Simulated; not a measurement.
**PtSSe/PtSSe (1T bilayer): band gap by G0W0 on PBEsol**

Wanted: the gap of PtSSe/PtSSe (1T bilayer) with a many-body correction, and the time that it takes.

Program: an electronic-structure code. Level of theory: PBEsol, then G0W0 on it, plane waves, PAW. Results are calculated unless marked as measured.

This is a report of a sequence of runs, with most program output left out.

In doubt: masses and optical values from hybrid runs of this build are listed as unsure (in some of the runs), which bears on the screening that GW takes from such a start.

### Step 1. The structure

The cell holds 6 atoms: 2 Pt, 2 S and 2 Se. Its edges and angles: a = 3.660 Å, b = 3.660 Å, c = 43.400 Å, α = 90.0°, β = 90.0°, γ = 120.0°. Regions: layer 1 (PtSSe), 3 atoms (1 Pt, 1 S and 1 Se); layer 2 (PtSSe), 3 atoms (1 Pt, 1 S and 1 Se). Vacuum lies along c.

The start is a generated structure, not a measured one. At the settings of the band run the largest force is still 0.11 eV/Å. Spin-orbit coupling is left out unless a step names it. The Coulomb interaction is cut off across the vacuum.

The logs state that the PAW files were generated under PBE.

### Step 2. Relaxing the structure

The structure is relaxed first.

This step: DFT, PBEsol-D3(BJ), plane waves, PAW; PAW set soft_1.

input.yaml

```yaml
crystal:
  lattice:
    - [3.66, 0.0, 0.0]
    - [-1.83, 3.1696529779, 0.0]
    - [0.0, 0.0, 43.4]
  atoms:
    - { symbol: Pt, position: [0.0, 0.0, 0.4359447004] }
    - { symbol: S, position: [0.3333333333, 0.6666666667, 0.465437788] }
    - { symbol: Se, position: [0.6666666667, 0.3333333333, 0.4064516129] }
    - { symbol: Pt, position: [0.6666666667, 0.3333333333, 0.5640552996] }
    - { symbol: S, position: [0.0, 0.0, 0.534562212] }
    - { symbol: Se, position: [0.3333333333, 0.6666666667, 0.5935483871] }
  periodic: [true, true, false]
kpoints:
  mp_grid: { grid: [6, 6, 1] }
hamiltonian:
  xc: pbesol
  dispersion: d3bj
  pseudopotentials: { kind: paw, paw: { folder: soft_1 }, xc_functional: pbe }
scf:
  occupations: { method: fermi_dirac, width: 0.02 }
relax:
  f_tol: 0.01
  max_steps: 100
  cell: {}
output:
  write_density: true
  write_potential: true
  elf: true
  volumetric_format: npy
```

Command:

```console
$ dft run input.yaml --threads 8 --pin off --max-ram 17510MiB --backend cpu --events-out ev --progress --plain --runs-dir out
```

Wall time 19 s (8 threads of Arm Neoverse V1, shared host); peak memory 1.1 GiB.

Step by step:

```csv
step,energy less that of the first step (eV),largest force component (eV/Å),volume (Å³)
1,0.0000,1.1599,503.48
2,-0.2539,0.3371,485.35
3,-0.3121,0.1520,480.15
4,-0.3155,0.1060,484.53
5,-0.3221,0.0270,485.67
6,-0.3222,0.0099,485.46
7*,-0.3210,0.0100,485.46
```

Relaxation steps marked * repeat the geometry before them on a plane-wave basis chosen anew for their cell, so energy and pressure can jump there.

Forces are held to the 6 operations that the run works with; a distortion that breaks them can't arise in this run.

```csv
cell as run,before,after,change
a (Å),3.660,3.594,-1.8 %
b (Å),3.660,3.594,-1.8 %
```

The atoms that moved most (Å, along periodic axes as changes of fractional coordinates times the final cell, across vacuum about the mean position):

```csv
atom,dx,dy,dz,length
Pt4,0.000,0.000,-0.408,0.408
Pt1,0.000,0.000,0.404,0.404
Se6,0.000,0.000,-0.346,0.346
Se3,0.000,0.000,0.343,0.343
S2,0.000,0.000,0.321,0.321
S5,0.000,0.000,-0.313,0.313
```

Final coordinates:

```xyz
6
Lattice="3.5939 0.0000 0.0000 -1.7970 3.1124 0.0000 0.0000 0.0000 43.4000" Properties=species:S:1:pos:R:3
Pt    0.0000    0.0000   19.3242
S     0.0000    2.0749   20.5207
Se    1.7970    1.0375   17.9827
Pt    1.7970    1.0375   24.0720
S     0.0000    0.0000   22.8866
Se    0.0000    2.0749   25.4137
```

### Step 3. The PBEsol band structure

Levels along a band path and on the mesh show where this functional puts the band edges.

This step: DFT, PBEsol, plane waves, PAW; PAW set soft_1.

The cell differs from the one that the last finished run ended in (c 43.400 → 38.100 Å).

input.yaml

```yaml
crystal:
  lattice:
    - [3.5939179393, 0.0, 0.0]
    - [-1.7969589697, 3.1124242346, 0.0]
    - [0.0, 0.0, 38.1]
  atoms:
    - { symbol: Pt, position: [0.0, 0.0, 0.4376916655] }
    - { symbol: S, position: [0.3333333333, 0.6666666667, 0.469094015] }
    - { symbol: Se, position: [0.6666666667, 0.3333333333, 0.4024793066] }
    - { symbol: Pt, position: [0.6666666667, 0.3333333333, 0.5623057712] }
    - { symbol: S, position: [0.0, 0.0, 0.5311928772] }
    - { symbol: Se, position: [0.3333333333, 0.6666666667, 0.5975206934] }
  periodic: [true, true, false]
kpoints:
  mp_grid: { grid: [6, 6, 1] }
  band_path:
    path:
      - [0, 0, 0]
      - [0.5, 0, 0]
      - [0.3333333333333, 0.3333333333333, 0]
      - [0, 0, 0]
    npoints: 10
hamiltonian:
  xc: pbesol
  pseudopotentials: { kind: paw, paw: { folder: soft_1 }, xc_functional: pbe }
scf:
  occupations: { method: fermi_dirac, width: 0.02 }
  n_extra_bands: 6
output:
  eigenvalues: true
  forces: true
  stress: true
  write_density: true
  write_potential: true
  elf: true
  volumetric_format: npy
```

It took 7.8 s on 8 threads; peak memory 1.4 GiB; 59 s of CPU time.

Numbers from this step:

```yaml
filled_bands: 40
gap: 0.4874 eV
valence_top_at: k = (0.067, 0.067, 0.000)
conduction_bottom_at: k = (0.267, 0.267, 0.000)
least_direct_gap: 1.182 eV
cell_height: 38.1 Å
thickness_between_outer_atoms: 7.431 Å
ionisation_potential_top_face: 4.831 eV
electron_affinity_top_face: 4.343 eV
```

Over mesh and path the gap is 0.487 eV, from k = (0.067, 0.067, 0.000) to k = (0.267, 0.267, 0.000). The least direct gap found is 1.182 eV, at k = (0.100, 0.100, 0.000). On the 6×6×1 mesh alone the same run gives 0.773 eV, so that mesh misses an edge of PBEsol: 0.773 − 0.487 = +0.286 eV. The program's warnings for this run: xc potential rough in thin density.

Electronic bands along the path, in eV, zero at the top of the highest nominally filled band:

```csv
point,band 37,band 38,band 39,band 40,band 41,band 42,band 43,band 44
Γ,-1.24,-0.93,-0.93,-0.39,2.08,2.08,2.43,2.43
halfway,-1.51,-1.28,-1.16,-0.81,0.49,1.31,1.56,2.03
M,-2.84,-2.72,-2.47,-2.06,1.67,1.69,1.86,2.27
halfway,-2.34,-2.13,-1.87,-1.55,1.01,1.09,1.59,1.92
K,-2.03,-1.99,-1.68,-1.46,0.55,0.85,1.21,1.78
halfway,-1.70,-1.46,-1.10,-0.68,0.73,0.99,1.16,1.76
Γ,-1.24,-0.93,-0.93,-0.39,2.08,2.08,2.43,2.43
```

Electrostatic potential energy in the ca plane at fractional y = 0.000, with atoms of Pt and S within 0.2 Å of it. With pseudopotentials it is smooth inside the atoms' cores, unlike the true potential.

Ten even steps from '0' (-51 eV) to '9' (0 eV), each cell a mean:
```
99999999999999999999970000389997200169999999
99999999999999999999985112799999733689999999
99999999999999999999888778899999988888888999
99999999999999999998888999888999999887888889
99999999999999999998788999888999999877787789
99999999999999999998888888889999999888888899
99999999999999999999987546899999876789999999
99999999999999999999972000589998410379999999
99999999999999999999960000289997122169999999
```
Columns run along c (16.0 Å, from fractional 0.21 to 0.63 of the cell; values clipped at the 3rd and 97th percentile), rows up along a (3.6 Å). Atoms in or near the plane, at fractional coordinates: Pt at (0.44, 0.00), S at (0.53, 0.00).

Valence density in the ca plane at fractional y = 0.000, with atoms of Pt and S within 0.2 Å of it. It is the smooth field of the valence electrons, not physical close to the nuclei.

Ten steps, logarithmic in the rise over the least value, from '0' (0 e/Å³) to '9' (11 e/Å³), each cell a mean:
```
00013689974211245444311000000000000000000000
00112467753211234444321111000000000000000000
01122334333211112333332222100000000000000000
01233322223221111223343333210000000000000000
01233322223321101123444433210000000000000000
01223333333221111223333332110000000000000000
00122345543211123443322221100000000000000000
00113578863211245554321110000000000000000000
00013699984211345244311000000000000000000000
```
Columns run along c (16.0 Å, from fractional 0.37 to 0.79 of the cell), rows up along a (3.6 Å). Atoms in or near the plane, at fractional coordinates: Pt at (0.44, 0.00), S at (0.53, 0.00).

### Step 4. G0W0 on the 6×6×1 mesh

G0W0 replaces the xc potential by a self-energy built once from the orbitals of the start. Levels are corrected in the window of bands that the input names, at points of the mesh.

This step: G0W0 on PBEsol, plane waves, PAW; PAW set soft_1.

input.yaml, the sections that differ from step 3:

```yaml
kpoints:
  mp_grid: { grid: [6, 6, 1] }
scf:
  occupations: { method: fixed }
  convergence: { dr2_threshold: 1.0e-10 }
gw:
  n_empty_bands: 628
  ecut_chi: 75.0
  qp_bands: [v2, c2]
  qp_kpoints: band_edges
  screening: { model: contour_deformation }
# crystal, hamiltonian: as in step 3
# output: removed
```

Run time: 10 min. Hardware: 8 threads; peak memory 14 GiB; 80 min of CPU time.

This step gave:

```
bands summed                                    : 668
plane waves in the screening matrix             : 671
q-points in the mesh                            : 36
G0W0 gap over the corrected points              : 1.368 eV
k of the valence top                            : 0, 0.1667, 0
k of the conduction bottom                      : 0.3333, 0.3333, 0
starting gap on the mesh                        : 0.7729 eV
Z at the valence top                            : 0.7202
Z at the conduction bottom                      : 0.7221
least direct G0W0 gap over the corrected points : 1.732 eV
```

Over 6 of 7 irreducible mesh points the G0W0 gap is 1.368 eV, from k = (0.000, 0.167, 0.000) to k = (0.333, 0.333, 0.000). The PBEsol gap of this run on the mesh is 0.773 eV. The two states that bound the G0W0 gap lie that far apart at the start, so the correction of the gap is 1.368 − 0.773 = +0.595 eV.

Labels follow the order of the start: v1 is the top filled band, c1 the lowest empty one; levels that stay degenerate share a row, the window can cut a multiplet, doubted levels are not marked in this list, bands outside the window were not corrected, and the list may be a part of the corrected levels. The levels before and after the correction (eV, zero at the valence-band top of each column):

```csv
,conduction bottom,valence top
Kohn-Sham,0.77,0.00
G0W0,1.37,0.00
```

```csv
,level,occupation,energy (eV)
Kohn-Sham,(0 0.167 0) v2,2,-0.690
Kohn-Sham,(0 0.167 0) v1,2,0.000
Kohn-Sham,(0 0.167 0) c1,0,1.187
Kohn-Sham,(0 0.167 0) c2,0,1.483
Kohn-Sham,(0.333 0.333 0) v2,2,-1.453
Kohn-Sham,(0.333 0.333 0) v1,2,-1.232
Kohn-Sham,(0.333 0.333 0) c1,0,0.773
Kohn-Sham,(0.333 0.333 0) c2,0,1.074
G0W0,(0 0.167 0) v2,2,-0.769
G0W0,(0 0.167 0) v1,2,0.000
G0W0,(0 0.167 0) c1,0,1.732
G0W0,(0 0.167 0) c2,0,2.049
G0W0,(0.333 0.333 0) v2,2,-1.551
G0W0,(0.333 0.333 0) v1,2,-1.313
G0W0,(0.333 0.333 0) c1,0,1.368
G0W0,(0.333 0.333 0) c2,0,1.662
```

The parts of the quasiparticle energy for the two states that bound the G0W0 gap, in eV on the run's own scale (QP = start + Σx + Σc − Vxc, with Σc at the quasiparticle energy):

```csv
edge,k,band,start,Σx,Σc,Vxc,Z,QP
valence top,"(0.000, 0.167, 0.000)",40,−4.989,−19.747,1.358,−18.320,0.720,−5.058
conduction bottom,"(0.333, 0.333, 0.000)",41,−4.216,−16.523,−2.942,−19.991,0.722,−3.690
```

### Step 5. Spin-orbit coupling in PBEsol

This run has two-component orbitals with spin-orbit coupling.

This step: DFT, PBEsol with spin-orbit coupling, plane waves, PAW; PAW set soft_1.

input.yaml: that of step 4 with these lines changed.

```diff
@@ -15,13 +15,23 @@
   mp_grid: { grid: [6, 6, 1] }
+  band_path:
+    path:
+      - [0.0, 0.0, 0.0]
+      - [0.5, 0.0, 0.0]
+      - [0.3333333333, 0.3333333333, 0.0]
+      - [0.0666666667, 0.0666666667, 0.0]
+      - [0.2666666667, 0.2666666667, 0.0]
+      - [0.1, 0.1, 0.0]
+    npoints: 1
 hamiltonian:
   xc: pbesol
-  pseudopotentials: { kind: paw, paw: { folder: soft_1 }, xc_functional: pbe }
+  pseudopotentials: { kind: paw_fr, paw: { folder: soft_1 }, xc_functional: pbe }
 scf:
-  occupations: { method: fixed }
-  convergence: { dr2_threshold: 1.0e-10 }
-gw:
-  n_empty_bands: 628
-  ecut_chi: 75.0
-  qp_bands: [v2, c2]
-  qp_kpoints: band_edges
-  screening: { model: contour_deformation }
+  occupations: { method: fermi_dirac, width: 0.02 }
+  n_extra_bands: 12
+magnetization:
+  noncollinear: true
+  spin_orbit: true
+output:
+  eigenvalues: true
+  forces: true
+  stress: true
```

It took 33 s on 8 threads; peak memory 3.9 GiB; 4.3 min of CPU time.

Numbers from this step:

```
gap                             : 0.4521 eV
valence top at                  : k = (0.067, 0.067, 0.000)
conduction bottom at            : k = (0.267, 0.267, 0.000)
least direct gap                : 1.014 eV
cell height                     : 38.1 Å
thickness between outer atoms   : 7.431 Å
ionisation potential (top face) : 4.797 eV
electron affinity (top face)    : 4.345 eV
```

Over mesh and listed points the gap is 0.452 eV, from k = (0.067, 0.067, 0.000) to k = (0.267, 0.267, 0.000). The least direct gap found is 1.014 eV, at k = (0.100, 0.100, 0.000). On the 6×6×1 mesh alone the same run gives 0.750 eV, so that mesh misses an edge of PBEsol+SOC: 0.750 − 0.452 = +0.298 eV. PBEsol+SOC against PBEsol: 0.452 − 0.487 = −0.035 eV, with the same mesh, set of files (read in its fully relativistic form for the spin-orbit run) and cutoff, and both edges at the same k points. The spin-orbit run sees mesh and listed points alone, so its gap is an upper bound: the coupling can move an edge off these points, the more so as this crystal has no centre of inversion, and the change over the zone, its sign included where it is small, is not known.

### Step 6. The runs together

Each gap is the least one over the points named; times are wall times on shared hosts, not benchmarks. A G0W0 time includes the run's own self-consistent start. Runs with listed points see these and the mesh alone, so an edge that moves elsewhere is missed. Rows marked * are further runs, not shown as steps, whose inputs differ from the G0W0 step on the same start in the columns given; solver thresholds can differ too.

```csv
level,mesh,"files, cutoff","bands summed, screening",points,gap (eV),valence top,conduction bottom,least direct gap (eV),time
PBEsol,6×6×1,"soft_1 PAW, 420 eV",-,mesh and path,0.487,"(0.067, 0.067, 0.000)","(0.267, 0.267, 0.000)",1.182,7.8 s
PBEsol+SOC,6×6×1,"soft_1 PAW, 420 eV",-,mesh and listed points,0.452,"(0.067, 0.067, 0.000)","(0.267, 0.267, 0.000)",1.014,33 s
G0W0@PBEsol*,6×6×1,"soft_1 PAW, 420 eV","294, 41 eV",6 of 7 irreducible mesh points,1.291,"(0.000, 0.167, 0.000)","(0.333, 0.333, 0.000)",1.677,97 s
G0W0@PBEsol,6×6×1,"soft_1 PAW, 420 eV","668, 75 eV",6 of 7 irreducible mesh points,1.368,"(0.000, 0.167, 0.000)","(0.333, 0.333, 0.000)",1.732,10 min
```

### Step 7. Outcome

| Property | Result |
| --- | --- |
| PBEsol gap over mesh and path | 0.487 eV, from k = (0.067, 0.067, 0.000) to k = (0.267, 0.267, 0.000) |
| G0W0@PBEsol gap over 6 of 7 irreducible mesh points | 1.368 eV, from k = (0.000, 0.167, 0.000) to k = (0.333, 0.333, 0.000) |
| PBEsol+SOC gap over mesh and listed points | 0.452 eV |
| GW settings | 6×6×1 mesh, 628 empty bands, screening to 75 eV, PAW set soft_1 files |
| known limits | finite bands, screening cutoff and k mesh; no spin-orbit coupling in G0W0; no spin polarisation |

In words: Over 6 of 7 irreducible mesh points the G0W0 gap is 1.368 eV, from k = (0.000, 0.167, 0.000) to k = (0.333, 0.333, 0.000). The PBEsol gap of this run on the mesh is 0.773 eV. The two states that bound the G0W0 gap lie that far apart at the start, so the correction of the gap is 1.368 − 0.773 = +0.595 eV. The valence state moves by −5.058 − (−4.989) = −0.069 eV and the conduction state by −3.690 − (−4.216) = +0.526 eV, on the run's own scale; with 294 bands the edge states move by +0.243 and +0.761 eV, so the split between the edges depends on the bands and cutoff. Over mesh and path, PBEsol puts the valence top at k = (0.067, 0.067, 0.000) and conduction bottom at k = (0.267, 0.267, 0.000), where no G0W0 correction was computed. The G0W0 gap over the whole zone is therefore not known from this run; at its settings it can only be equal to or under the 1.368 eV found, and no correction is carried over from another point. For the start itself the gap is 0.487 eV over mesh and path and 0.773 eV on the mesh of the G0W0 run. From 294 bands and 41 eV to 668 bands and 75 eV the gap moves by 1.368 − 1.291 = +0.077 eV; bands and screening cutoff rise together, so their parts are not told apart. Two runs can't test a law of convergence, so the limit is not known. G0W0 on other starts in this series, not shown as steps and not all at these settings: 1.727 eV on HSE06 (6×6×1, soft_1 PAW, 332 bands, 45 eV). PBEsol+SOC against PBEsol: 0.452 − 0.487 = −0.035 eV, with the same mesh, set of files (read in its fully relativistic form for the spin-orbit run) and cutoff, and both edges at the same k points. The spin-orbit run sees mesh and listed points alone, so its gap is an upper bound: the coupling can move an edge off these points, the more so as this crystal has no centre of inversion, and the change over the zone, its sign included where it is small, is not known. What spin-orbit coupling does to the G0W0 levels was not computed, so no sum with the G0W0 gap is formed. The G0W0 runs are scalar-relativistic. The runs have no spin polarisation, and the cell holds Pt; whether a magnetic state lies lower is not shown here. Where d states form a band edge, one-shot GW is known to depend on its start; the orbital character of the edges was not analysed here. No pair of G0W0 runs that differ in the mesh alone is shown (6×6×1 is a supercell whose nearest images lie 22 Å apart), so the error from the mesh is not known here. G0W0 is shown with one set of atomic data (soft_1 PAW), so the error from the files is not known here.

[Paths, hosts, dates, memory and timing lines, banners, echoed tables and standing remarks are left out of the program output.]

[Logs are printed without paths, hosts, clocks, repeated set-up lines and the standing remarks that a program may print on its own settings, such as how far it seeks lower states.]

[Runs of the session that timed out or met a known fault of the program may be left out.]

[Cells called generated may have been cut or substituted from an entry of the Crystallography Open Database or the Materials Project.]

[Hosts, paths, dates, database ids (printed as entryN), source tags and the programs' standing remarks are cut or masked in the printed files.]
